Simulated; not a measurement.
## 2H-MoOSe under Ti2CF2 MXene, AA': dipole of the cell against applied field, fitted and tested on a withheld row

System: 2H-MoOSe under Ti2CF2 MXene, AA', 1 Se, 1 Mo, 1 O, 2 F, 2 Ti and 1 C in the cell. Cell as run: a = 3.038, b = 3.038, c = 28.049 Å, angles 90.0, 90.0, 120.0°, 8 atoms. From the study “Stack of 2H-MoOSe under Ti2CF2 MXene, upper layer turned by 180° in a perpendicular field”.

Method: plane-wave DFT, PBE-D3(BJ), built-in PAW; response to a field along the normal, atoms held. There is no gap over 0.03 eV, with or without the field. The main runs have no spin polarisation; a magnetic state could lie lower and would change these results. Spin-orbit coupling is left out, which matters for the bands of elements this heavy.

Results; the value marked ? is withheld:

```
applied field (V/Å)  dipole of the cell (e·Å)
               -0.2                         ?
               -0.1                   -0.1187
                  0                   -0.0690
                0.1                   -0.0192
                0.2                    0.0307
               0.35                    0.1059
```

Q: Choose a law, fit it, and give the withheld dipole of the cell (applied field = -0.2 V/Å).

**Law.** In a weak field the induced dipole is proportional to the field, so the points should lie on a straight line whose intercept is the permanent dipole. In symbols, p = c0 + c1 F, with dipole of the cell in e·Å.

**Fit.** Least squares on 5 rows: the means are 0.11 for F and -0.01406 for the value; the sums about the means are Sxx = 0.122 and Sxy = 0.060888. So c1 = Sxy/Sxx = 0.499082 and c0 = -0.01406 − c1 × 0.11 = -0.068959.

```
applied field (V/Å)  computed       fit  computed − fit
               -0.1   -0.1187  -0.11887         0.00017
                  0   -0.0690  -0.06896        -0.00004
                0.1   -0.0192  -0.01905        -0.00015
                0.2    0.0307   0.03086        -0.00016
               0.35    0.1059   0.10572         0.00018
```

The slope, 0.499 e Å²/V, is the response of the cell; times 14.40 eV Å it is a polarisability volume α of 7.19 Å³. Over the cell's area of 7.995 Å², 4πα/A = 11.3 Å, which in a slab model is d (1 − 1/ε).

**Prediction.** At applied field = -0.2 V/Å the law predicts -0.16878 e·Å. The computed value is -0.1682 e·Å, 0.00058 above the prediction (0.3 % of it). The row lies beyond the fitted rows, so this is an extrapolation. The miss is 3.9 times the rms residual of the fit, 0.00015.

Measured cost of this study's runs, whether or not they are used above (PBE-D3(BJ), Ti2MoCSeOF2, 8 atoms, k-mesh 18×18×1, cutoff 420 eV), all on 4 threads of Arm Neoverse V2, shared host:

| run | runs | wall time |
| --- | --- | --- |
| SCF, bands and DOS | 2 | 33 to 42 s each |
| SCF and bands | 4 | 27 to 28 s each |

[Logs are printed without paths, hosts, clocks, repeated set-up lines and the standing remarks that a program may print on its own settings, such as how far it seeks lower states.]

[Hosts, paths, dates, database ids (printed as entryN), source tags and the programs' standing remarks are cut or masked in the printed files.]

[Maps of the electrostatic potential energy from the program leave out the sawtooth potential of an applied field or a dipole correction, so their vacuum need not be flat; planar profiles and work functions include it.]
